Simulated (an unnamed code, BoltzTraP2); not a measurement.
## Band extrema and thermoelectric coefficients of LuAlAs2 (invented, CuAu-ordered zincblende type)

Aim: where do the bands of LuAlAs2 (invented, CuAu-ordered zincblende type) have their extrema, how heavy are electrons and holes, and what Seebeck coefficient follows?

Main program and level: unnamed code; DFT LDA, scalar-relativistic, plane waves, PAW.

## Step 1: Starting point

Symmetry: P-4m2, No. 115, tetragonal system. Conventional cell: a = 4.507 Å, b = 4.507 Å, c = 6.374 Å, α = 90.00°, β = 90.00°, γ = 90.00°. Nearest to Al lie 4 As at 2.76 Å. Lu has 4 As at 2.76 Å nearest. As has 2 Al at 2.76 Å and 2 Lu at 2.76 Å nearest. Farther neighbours are not listed.

## Step 2: A first look on a coarse mesh

A coarse mesh with broad smearing shows cheaply whether there is a gap and how far the cell is from rest. The later settings follow from it.

Contents of input.yaml:

```yaml
crystal:
  lattice:
    - [4.50706, 0.0, 0.0]
    - [0.0, 4.50706, 0.0]
    - [0.0, 0.0, 6.37395]
  atoms:
    - { symbol: Al, position: [0.0, 0.0, 0.0] }
    - { symbol: Lu, position: [0.5, 0.5, 0.5] }
    - { symbol: As, position: [0.0, 0.5, 0.25] }
    - { symbol: As, position: [0.5, 0.0, 0.75] }
kpoints:
  mp_grid: { grid: [4, 4, 4] }
hamiltonian:
  xc: lda
scf:
  occupations: { method: gaussian, width: 0.1 }
output:
  forces: true
  stress: true
  eigenvalues: true
```

Run with:

```bash
$ dft run input.yaml --threads 2 --pin off --max-ram 5120MiB --backend cpu --events-out ev --progress --plain --runs-dir out
```

Numbers of over 12 decimals in the logs are rounded to 6 here.

The log of the run:

```text
Engine: dft, aarch64-unknown-linux-gnu
Pseudopotentials: kind: paw
Pseudopotential: Al, paw, valence charge 3, recommended cutoff 420 eV (normal), Al.paw
Pseudopotential: Lu, paw, valence charge 25, recommended cutoff 420 eV (normal), Lu.paw
Pseudopotential: As, paw, valence charge 15, recommended cutoff 420 eV (normal), As.paw
Functional definition: SPW92
  exchange = slater_x
  correlation = pw_c
Crystal: 4 atoms, lattice volume = 129.478 Å³
Basis set: ecut = 420 eV, 2509 PW (Γ)
Bands: 35, of which v1, the nominal top of the filled ones, is band 29 counted from 1 (28 counted from 0)
Symmetry: 8 space group operations
Space group: P-4m2 (ITA 115), of the structure as read, at distance tolerance 5.1e-5 Å
k-points: 18 of 64 (time reversal used)
Non-local potential: Al, projectors of the file, l = 0: 2, l = 1: 2, l = 2: 1
Non-local potential: Lu, projectors of the file, l = 0: 3, l = 1: 2, l = 2: 2, l = 3: 3
Non-local potential: As, projectors of the file, l = 0: 2, l = 1: 2, l = 2: 3, l = 3: 1
PAW form: soft (Blöchl's): semilocal exchange-correlation on the pseudo side does not see the compensation charge
PAW frozen core: Al, regenerated for the run's functional, and the local potential with it (the file was generated under x = pbe(κ = 0.804, μ = 0.219515), c = pbe(β = 0.066725))
PAW frozen core: Lu, regenerated for the run's functional, and the local potential with it (the file was generated under x = pbe(κ = 0.804, μ = 0.219515), c = pbe(β = 0.066725))
PAW frozen core: As, regenerated for the run's functional, and the local potential with it (the file was generated under x = pbe(κ = 0.804, μ = 0.219515), c = pbe(β = 0.066725))
PAW one-centre angular grid: Al, 110 points (default); XC on 64 Gauss nodes
PAW one-centre angular grid: Lu, 590 points (default); XC on 64 Gauss nodes
PAW one-centre angular grid: As, 590 points (default); XC on 64 Gauss nodes
Initial density: superposition of atomic densities (neutral atoms: chi_scale 0, normalization atom), corrected by the library's trained network
Initial wavefunctions: pseudopotential atomic-orbital guess
Functional: x = slater, c = lda
SCF iter   1: F=—  HF=-24554.459024 eV  |F-HF|=—  |Δ(HF+E_count)|=         —  Δρ=3.80e-3  dr2=1.48e-2  ethr=1.77e-3  ⟨swp⟩=6.3  Hψ=2825  notcnv=0
preconditioner: auto → Resta (q_TF=auto, 2.387 Å⁻¹)  ε∞=7.1  [insulator: Δε(μ)=0.479 eV  Ē_g=7.248 eV  σ=0.100 eV  W_gap=1.00  n_scr=28 (ndim 8)  ℏωp=17.9 eV  f_vac=0.127  D(μ)=0.00/eV (n_scr^D=0)  ε∞_Penn≈7.1]
SCF iter   2: F=—  HF=-24554.455617 eV  |F-HF|=—  |Δ(HF+E_count)|=   3.41e-3  Δρ=2.25e-3  dr2=5.73e-3  ethr=2.55e-5  ⟨swp⟩=2.1  Hψ=1308  notcnv=0  defer=1
SCF iter   3: F=—  HF=-24554.455900 eV  |F-HF|=—  |Δ(HF+E_count)|=   2.84e-4  Δρ=9.94e-4  dr2=1.21e-3  ethr=9.88e-6  ⟨swp⟩=2.3  Hψ=1147  notcnv=0
automatic band count: iteration 3 solves 34 bands in place of 35: the levels show a gap, and the empty bands left out lie too high to hold charge; the band table lists the bands solved (type scf.n_extra_bands for more)
SCF iter   4: F=—  HF=-24554.454664 eV  |F-HF|=—  |Δ(HF+E_count)|=   1.24e-3  Δρ=2.74e-4  dr2=1.47e-4  ethr=2.09e-6  ⟨swp⟩=3.0  Hψ=1414  notcnv=0
SCF iter   5: F=—  HF=-24554.454645 eV  |F-HF|=—  |Δ(HF+E_count)|=   1.85e-5  Δρ=1.22e-4  dr2=2.84e-5  ethr=2.54e-7  ⟨swp⟩=2.3  Hψ=1230  notcnv=0
SCF iter   6: F=—  HF=-24554.454651 eV  |F-HF|=—  |Δ(HF+E_count)|=   5.05e-6  Δρ=3.29e-5  dr2=2.44e-6  ethr=4.90e-8  ⟨swp⟩=2.0  Hψ=785  notcnv=0
SCF iter   7: F=—  HF=-24554.454652 eV  |F-HF|=—  |Δ(HF+E_count)|=   1.05e-6  Δρ=7.98e-6  dr2=1.41e-7  ethr=4.20e-9  ⟨swp⟩=2.4  Hψ=1103  notcnv=0
SCF iter   8: F=-24554.454652 eV  HF=-24554.454652 eV  |F-HF|=2.73e-8  |Δ(HF+E_count)|=   6.85e-9  Δρ=2.91e-6  dr2=1.02e-8  ethr=1.72e-10  ⟨swp⟩=10.3  Hψ=3725  notcnv=0
SCF 1 converged in 8 iterations: F = -24554.454652 eV  dr2 = 1.02e-8
  greatest PAW one-centre occupation: 0.999 electrons in one spin orbital (limit 2), on the As atom at site 3 (counted from 0), in its partial waves of l = 2
SCF converged after 8 iterations
Free energy (F): -24554.454652 eV
Harris-Foulkes:  -24554.454652 eV  (|F-HF|=2.73e-8)
Internal energy: -24554.454644 eV  (E = F + TS)
E sigma→0 (E₀):  -24554.454648 eV
Entropy (-TS):   -0.000008 eV (-0.002 meV/atom)
Fermi energy:    5.260742 eV
--- Per-component energies (eV) ---
  E_band       = -773.601154
  E_kinetic    = 640.394895
  E_local      = -13435.681729  (includes V_loc(G=0)·N_el)
  E_nonlocal   = -731.718272
  E_hartree    = 6199.595479
  E_xc         = -408.516384
  E_vxc        = -439.827047  (∫ρ·V_xc dr)
  E_paw        = -11087.133823  (= ΣΔE_a)
  E_vpaw       = 794.046175  (= ΣTr[D̂ρ^β])
  E_aug_tail   = 0.000046  (compensation charges beyond the density's cutoff)
  E_ewald      = -5737.919667
  E_core_change = 6.524812  (= ΣΔE_core)
  E_smearing   = -0.000008  (= −TS)
  E_closure    = 0.000000  (closes the sum)
  Σ components = -24554.454652   (vs F -24554.454652, Δ=0.00e0)
--- Forces (eV/Å), atoms counted from 1 ---
  atom   1  Al    -0.00000000     0.00000000     0.00000000
  atom   2  Lu    -0.00000000     0.00000000     0.00000000
  atom   3  As    -0.00000000     0.00000000    -0.84806819
  atom   4  As     0.00000000     0.00000000     0.84806819
  max |Σ_I F_I| component: 5.20e-17 eV/Å
--- Stress (GPa, compression-positive) ---
       -7.761921       0.000000      -0.000000
        0.000000      -7.761921       0.000000
       -0.000000       0.000000      -8.155389
  P = ⅓ Tr σ = -7.8931 GPa (-78.931 kbar)
--- Band table (eV; the first three rows and the last of 18) ---
  k-point 0: bands = [... 25 lower, 4.2218, 4.4095, 4.6536, 4.6536, 5.4945, 7.0938, 7.7398, 8.6847, ... 1 higher]
  k-point 1: bands = [... 25 lower, 4.0744, 4.0744, 4.8578, 4.8578, 6.1182, 7.2339, 8.2168, 8.6962, ... 1 higher]
  k-point 2: bands = [... 25 lower, 3.9798, 3.9798, 5.0135, 5.0135, 6.9323, 7.4261, 8.0380, 8.7079, ... 1 higher]
  k-point 17: bands = [... 25 lower, 3.2241, 3.9648, 3.9648, 4.0564, 7.4565, 7.4565, 8.3489, 8.8331, ... 1 higher]
```

Run time: 3.6 s. Hardware: 2 threads of Arm Neoverse V2, shared host; peak memory 0.36 GiB.

Reading the cycles: dr2 is the Hartree energy of the density residual (eV), the measure of convergence; HF is the Harris–Foulkes estimate of the energy, which meets the free energy F at convergence.

A gap read on the k-mesh alone can miss the band edges.

Numbers from this step:

- free energy: -24554.4547 eV
- pressure: -7.893 GPa
- energy per atom: -6138.6137 eV
- volume per atom: 32.37 Å³
- VBM k: 0, 0, -0.5
- CBM k: 0, 0, 0
- gap on the ground-state mesh: 0.4810 eV
- direct gap on the ground-state mesh: 0.8409 eV

Force by atom:

```tsv
atom	x (eV/Å)	y (eV/Å)	z (eV/Å)	size
Al1	0.000	0.000	0.000	0.000
Lu2	0.000	0.000	0.000	0.000
As3	0.000	0.000	-0.848	0.848
As4	0.000	0.000	0.848	0.848
```

The cell starts stretched (-7.9 GPa), and the mesh shows a gap of 0.48 eV.

## Step 3: Rough relaxation

The start is far from rest, so a rough relaxation on the coarse mesh comes first.

Edit input.yaml of step 2 so:

```diff
@@ -20 +20,6 @@
   eigenvalues: true
+relax:
+  adjacent_minimum: "off"
+  f_tol: 0.05
+  max_steps: 80
+  cell: { stress_tol: 0.5 }
```

The log of the run:

```text
[...]
Crystal: 4 atoms, lattice volume = 129.478 Å³
Basis set: ecut = 420 eV, 2509 PW (Γ)
Bands: 35, of which v1, the nominal top of the filled ones, is band 29 counted from 1 (28 counted from 0)
Symmetry: 8 space group operations
[...]
k-points: 18 of 64 (time reversal used)
[...]
SCF iter   1: F=—  HF=-24554.459024 eV  |F-HF|=—  |Δ(HF+E_count)|=         —  Δρ=3.80e-3  dr2=1.48e-2  ethr=1.77e-3  ⟨swp⟩=6.3  Hψ=2825  notcnv=0
[...]
SCF iter   8: F=-24554.454652 eV  HF=-24554.454652 eV  |F-HF|=2.85e-8  |Δ(HF+E_count)|=   7.41e-9  Δρ=2.97e-6  dr2=1.05e-8  ethr=1.72e-10  ⟨swp⟩=11.8  Hψ=4015  notcnv=0
SCF 1 converged in 8 iterations: F = -24554.454652 eV  dr2 = 1.05e-8
[...]
relax step   1: F+E_penalty+E_count = -24554.45465156 eV  Δ(F+E_penalty+E_count) = +0.000e0 eV  max|allowed force component| = 8.481e-1 eV/Å  Δτ_max = 0.0000 Å  P = -7.893 GPa  Ω = 129.478 Å³  (8 SCF iters, dr2 threshold 1.00e-7 eV, accepted)
Crystal: 4 atoms, lattice volume = 112.036 Å³
Basis set: ecut = 420 eV, 2173 PW (Γ)
[...]
iter 1 solved again at ethr=3.19e-4 eV; its pass at ethr=3.10e-3 eV (dr2=1.85e-1 eV) is discarded
[...]
SCF iter   8: F=-24555.290500 eV  HF=-24555.290500 eV  |F-HF|=5.46e-8  |Δ(HF+E_count)|=   4.32e-7  Δρ=8.13e-6  dr2=8.64e-8  ethr=6.90e-10  ⟨swp⟩=12.9  Hψ=3904  notcnv=0
SCF 2 converged in 8 iterations: F = -24555.290500 eV  dr2 = 8.64e-8
relax step   2: F+E_penalty+E_count = -24555.29049957 eV  Δ(F+E_penalty+E_count) = -8.358e-1 eV  max|allowed force component| = 1.684e-1 eV/Å  Δτ_max = 0.1447 Å  P = -3.798 GPa  Ω = 112.036 Å³  energy of the carried Pulay correction = +2.929e-3 eV  (8 SCF iters, dr2 threshold 4.00e-7 eV, accepted)
Crystal: 4 atoms, lattice volume = 99.521 Å³
Basis set: ecut = 420 eV, 1923 PW (Γ)
[...]
SCF iter   9: F=-24555.364436 eV  HF=-24555.364436 eV  |F-HF|=2.77e-8  |Δ(HF+E_count)|=   3.22e-7  Δρ=6.70e-6  dr2=4.82e-8  ethr=6.90e-10  ⟨swp⟩=12.6  Hψ=4015  notcnv=0
SCF 3 converged in 9 iterations: F = -24555.364436 eV  dr2 = 4.82e-8
[...]
relax step   3: F+E_penalty+E_count = -24555.36443586 eV  Δ(F+E_penalty+E_count) = -7.394e-2 eV  max|allowed force component| = 1.538e-1 eV/Å  Δτ_max = 0.0260 Å  P = +3.282 GPa  Ω = 99.521 Å³  energy of the carried Pulay correction = +5.307e-3 eV  (9 SCF iters, dr2 threshold 4.00e-7 eV, accepted)
[...]
relax step   4: F+E_penalty+E_count = -24555.40951777 eV  Δ(F+E_penalty+E_count) = -4.508e-2 eV  max|allowed force component| = 5.910e-2 eV/Å  Δτ_max = 0.0113 Å  P = -0.280 GPa  Ω = 104.568 Å³  energy of the carried Pulay correction = +4.318e-3 eV  (8 SCF iters, dr2 threshold 4.00e-7 eV, accepted)
[...]
relax step   5: F+E_penalty+E_count = -24555.41072386 eV  Δ(F+E_penalty+E_count) = -1.206e-3 eV  max|allowed force component| = 1.144e-2 eV/Å  Δτ_max = 0.0060 Å  P = -0.028 GPa  Ω = 104.156 Å³  energy of the carried Pulay correction = +4.397e-3 eV  (6 SCF iters, dr2 threshold 2.18e-7 eV, accepted)
[...]
SCF iter   6: F=-24555.408281 eV  HF=-24555.408281 eV  |F-HF|=9.09e-11  |Δ(HF+E_count)|=   1.42e-9  Δρ=5.21e-7  dr2=4.55e-10  ethr=6.90e-12  ⟨swp⟩=6.8  Hψ=3410  notcnv=0
SCF 6 converged in 6 iterations: F = -24555.408281 eV  dr2 = 4.55e-10
relax step   6: F+E_penalty+E_count = -24555.40828100 eV  Δ(F+E_penalty+E_count) = +2.443e-3 eV  max|allowed force component| = 1.176e-2 eV/Å  Δτ_max = 0.0000 Å  P = -0.049 GPa  Ω = 104.156 Å³  stress off target by 7.36e-2 GPa  SCF on the basis re-selected at this cell (its energy is not comparable with the rows above)  (6 SCF iters)
basis re-selected at this cell: Δ(F+E_penalty+E_count) = +2.443e-3 eV, ΔP = -0.021 GPa vs the last step (what re-selecting the basis moved, of the pressure what is left beyond the Pulay correction that the steps carried, after the strain that the cell walked since its last selection, with what the two solves' SCF thresholds leave and, on support functions, any second-order correction that the steps lacked; it is no measure of the basis error at this ecutwfc). The dense FFT grid was sized anew with the basis: this SCF ran on 30×30×45 points, the steps before it on 32×32×45, so part of this shift can come from that change (see relax.cell in the input reference). [rest of the remark cut]
SCF converged after 6 iterations
Free energy (F): -24555.408281 eV
[...]
Internal energy: -24555.408281 eV  (E = F + TS)
E sigma→0 (E₀):  -24555.408281 eV
Fermi energy:    8.009315 eV
[...]
--- Forces (eV/Å), atoms counted from 1 ---
  atom   1  Al    -0.00000000     0.00000000     0.00000000
  atom   2  Lu    -0.00000000     0.00000000     0.00000000
  atom   3  As     0.00000000    -0.00000000    -0.01175671
  atom   4  As     0.00000000     0.00000000     0.01175671
  max |Σ_I F_I| component: 1.01e-16 eV/Å
--- Stress (GPa, compression-positive) ---
       -0.073553      -0.000000      -0.000000
       -0.000000      -0.073553      -0.000000
       -0.000000      -0.000000       0.001116
  P = ⅓ Tr σ = -0.0487 GPa (-0.487 kbar)
--- Band table (eV; the first three rows and the last of 18) ---
  k-point 0: bands = [... 25 lower, 6.1992, 6.7831, 7.0679, 7.0679, 8.5181, 8.7900, 10.6948, 11.5743, ... 2 higher]
  k-point 1: bands = [... 25 lower, 6.0121, 6.1002, 7.3724, 7.3724, 8.9560, 9.3438, 11.1177, 11.5899, ... 2 higher]
  k-point 2: bands = [... 25 lower, 5.8821, 5.8821, 7.6351, 7.6351, 9.8173, 10.2762, 10.6183, 10.6197, ... 2 higher]
  k-point 17: bands = [... 25 lower, 5.6744, 5.9265, 5.9633, 5.9633, 9.6233, 9.6233, 10.5250, 11.9291, ... 2 higher]
--- Relaxed structure (5 steps of the walk, 5 accepted, 1 SCFs on fresh bases) ---
  F+E_penalty+E_count = -24555.40828100 eV   max|allowed force component| = 1.176e-2 eV/Å   (the final SCF, on the basis selected at the relaxed cell)
  cell:  # Å, volume = 104.1564 Å³
    - [4.133226, 0, 0]
    - [0, 4.133226, 0.0]
    - [0, 0.0, 6.096881]
  atoms:
    - { symbol: Al, position: [0, 0, 1.0886332500109394e-18] }
    - { symbol: Lu, position: [0.5, 0.5, 0.500000] }
    - { symbol: As, position: [0, 0.5, 0.222397] }
    - { symbol: As, position: [0.5, 0, 0.777603] }
```

Wall time 26 s (2 threads); peak memory 0.39 GiB.

The steps of the relaxation:

```tsv
step	energy less that of the first step (eV)	largest force component (eV/Å)	pressure (GPa)	volume (Å³)
1	0.0000	0.8481	-7.89	129.48
2	-0.8358	0.1684	-3.80	112.04
3	-0.9098	0.1538	3.28	99.52
4	-0.9549	0.0591	-0.28	104.57
5	-0.9561	0.0114	-0.03	104.16
6*	-0.9536	0.0118	-0.05	104.16
```

Relaxation steps marked * repeat the geometry before them on a plane-wave basis chosen anew for their cell, so energy and pressure can jump there.

Forces are held to the 8 operations that the run works with; a distortion that breaks them can't arise in this run.

```tsv
conventional cell, symmetrised	before	after	change
a (Å)	4.507	4.133	-8.3 %
b (Å)	4.507	4.133	-8.3 %
c (Å)	6.374	6.097	-4.3 %
volume (Å³/atom)	32.37	26.04	-19.6 %
```

The atoms that moved most (Å, as changes of fractional coordinates times the final cell):

```tsv
atom	dx	dy	dz	length
As3	0.000	0.000	-0.168	0.168
As4	0.000	0.000	0.168	0.168
```

Final coordinates:

```xyz
4
Lattice="4.1332 0.0000 0.0000 0.0000 4.1332 0.0000 0.0000 0.0000 6.0969" Properties=species:S:1:pos:R:3 pbc="T T T"
Al    0.0000    0.0000    0.0000
Lu    2.0666    2.0666    3.0484
As    0.0000    2.0666    1.3559
As    2.0666    0.0000    4.7410
```

This step gave:

- free energy: -24555.4083 eV
- pressure: -0.04866 GPa
- energy per atom: -6138.8521 eV
- volume per atom: 26.04 Å³
- CBM k: -0.5, -0.5, 0
- gap on the ground-state mesh: 0.7393 eV
- direct gap on the ground-state mesh: 0.9420 eV

The relaxation ends with a largest force component of 0.012 eV/Å and a pressure of -0.05 GPa.

## Step 4: Relaxation

Gaps and masses hang on the geometry, which is therefore relaxed at this level first.

Contents of input.yaml:

```yaml
crystal:
  lattice:
    - [4.1332258766, 0.0, 0.0]
    - [0.0, 4.1332258766, 0.0]
    - [0.0, 0.0, 6.0968810708]
  atoms:
    - { symbol: Al, position: [0.0, 0.0, 0.0] }
    - { symbol: Lu, position: [0.5, 0.5, 0.5] }
    - { symbol: As, position: [0.0, 0.5, 0.2223974925] }
    - { symbol: As, position: [0.5, 0.0, 0.7776025075] }
kpoints:
  mp_grid: { grid: [8, 8, 6] }
hamiltonian:
  xc: lda
scf:
  occupations: { method: gaussian, width: 0.02 }
output:
  forces: true
  stress: true
  eigenvalues: true
relax:
  adjacent_minimum: "off"
  f_tol: 0.005
  max_steps: 80
  cell: { stress_tol: 0.05 }
```

The log of the run:

```text
[...]
Crystal: 4 atoms, lattice volume = 104.156 Å³
Basis set: ecut = 420 eV, 2045 PW (Γ)
Bands: 35, of which v1, the nominal top of the filled ones, is band 29 counted from 1 (28 counted from 0)
Symmetry: 8 space group operations
[...]
k-points: 60 of 384 (time reversal used)
[...]
--- Relaxed structure (4 steps of the walk, 4 accepted, 1 SCFs on fresh bases) ---
[...]
cell:  # Å, volume = 103.8637 Å³
    - [4.111357, 0.0, 0]
    - [0.0, 4.111357, 0.0]
    - [0, 0.0, 6.144598]
  atoms:
    - { symbol: Al, position: [0, 0.0, 0.0] }
    - { symbol: Lu, position: [0.500000, 0.500000, 0.5] }
    - { symbol: As, position: [0, 0.500000, 0.222263] }
    - { symbol: As, position: [0.500000, 0.0, 0.777737] }
[key lines of the parts left out:]
SCF converged after 6 iterations
Free energy (F): -24555.455899 eV
Fermi energy:    8.028043 eV
P = ⅓ Tr σ = 0.0081 GPa (0.081 kbar)
```

Run time: 60 s. Hardware: 2 threads; peak memory 0.49 GiB.

Step by step:

```tsv
step	energy less that of the first step (eV)	largest force component (eV/Å)	pressure (GPa)	volume (Å³)
1	0.0000	0.0099	-0.09	104.16
2	-0.0014	0.0119	-0.04	103.97
3	-0.0015	0.0120	-0.01	103.89
4	-0.0015	0.0026	0.01	103.86
5*	-0.0015	0.0026	0.01	103.86
```

Relaxation steps marked * repeat the geometry before them on a plane-wave basis chosen anew for their cell, so energy and pressure can jump there.

Forces are held to the 8 operations that the run works with; a distortion that breaks them can't arise in this run.

```tsv
conventional cell, symmetrised	before	after	change
a (Å)	4.133	4.111	-0.5 %
b (Å)	4.133	4.111	-0.5 %
c (Å)	6.097	6.145	+0.8 %
volume (Å³/atom)	26.04	25.97	-0.3 %
```

Final coordinates:

```cif
data_structure
_symmetry_space_group_name_H-M 'P 1'
_symmetry_Int_Tables_number 1
_cell_length_a 4.1114
_cell_length_b 4.1114
_cell_length_c 6.1446
_cell_angle_alpha 90.000
_cell_angle_beta 90.000
_cell_angle_gamma 90.000
_cell_volume 103.86
loop_
_atom_site_label
_atom_site_type_symbol
_atom_site_fract_x
_atom_site_fract_y
_atom_site_fract_z
_atom_site_occupancy
Al1 Al 0.00000 0.00000 0.00000 1
Lu2 Lu 0.50000 0.50000 0.50000 1
As3 As 0.00000 0.50000 0.22226 1
As4 As 0.50000 0.00000 0.77774 1
```

Numbers from this step:

```
free energy                         : -24555.4559 eV
pressure                            : 0.008088 GPa
energy per atom                     : -6138.8640 eV
volume per atom                     : 25.97 Å³
gap on the ground-state mesh        : 0.6693 eV
direct gap on the ground-state mesh : 0.9176 eV
```

The relaxation ends with a largest force component of 0.0026 eV/Å and a pressure of 0.01 GPa.

## Step 5: Tighter thresholds

The runs that follow take small differences, which need a base closer to rest than an ordinary relaxation gives.

input.yaml, the sections that differ from step 4:

```yaml
crystal:
  lattice:
    - [4.1113566891, 0.0, 0.0]
    - [0.0, 4.1113566891, 0.0]
    - [0.0, 0.0, 6.1445980501]
  atoms:
    - { symbol: Al, position: [0.0, 0.0, 0.0] }
    - { symbol: Lu, position: [0.5, 0.5, 0.5] }
    - { symbol: As, position: [0.0, 0.5, 0.2222631635] }
    - { symbol: As, position: [0.5, 0.0, 0.7777368365] }
scf:
  occupations: { method: fixed }
relax:
  adjacent_minimum: "off"
  f_tol: 0.001
  max_steps: 60
  cell: { stress_tol: 0.01 }
# kpoints, hamiltonian, output: as in step 4
```

The log of the run:

```text
[...]
Crystal: 4 atoms, lattice volume = 103.864 Å³
Basis set: ecut = 420 eV, 2053 PW (Γ)
Bands: 35, of which v1, the nominal top of the filled ones, is band 29 counted from 1 (28 counted from 0)
Symmetry: 8 space group operations
[...]
k-points: 60 of 384 (time reversal used)
[...]
--- Relaxed structure (3 steps of the walk, 2 accepted, 1 SCFs on fresh bases) ---
[...]
cell:  # Å, volume = 103.8753 Å³
    - [4.111565, 0, 0]
    - [0, 4.111565, 0]
    - [0, 0, 6.144661]
  atoms:
    - { symbol: Al, position: [0, 0, 0] }
    - { symbol: Lu, position: [0.5, 0.5, 0.500000] }
    - { symbol: As, position: [0, 0.5, 0.222229] }
    - { symbol: As, position: [0.5, 0, 0.777771] }
[key lines of the parts left out:]
SCF converged after 10 iterations
Free energy (F): -24555.455900 eV
Fermi energy:    7.692008 eV
P = ⅓ Tr σ = 0.0000 GPa (0.000 kbar)
```

It took 52 s on 2 threads; peak memory 0.47 GiB; 1.7 min of CPU time.

Little changed from the start: no atom moved by 0.005 Å and no cell edge by 0.1 %.

This step gave:

```yaml
pressure: 1.84e-5 GPa
gap_on_the_ground_state_mesh: 0.6697 eV
direct_gap_on_the_ground_state_mesh: 0.9179 eV
```

(Continued in part 2 of 3.)

[Launcher and loader lines and one remark on files are left out of these logs.]

[Logs are printed without paths, hosts, clocks, repeated set-up lines and the standing remarks that a program may print on its own settings, such as how far it seeks lower states.]

[Hosts, paths, dates, database ids (printed as entryN), source tags and the programs' standing remarks are cut or masked in the printed files.]
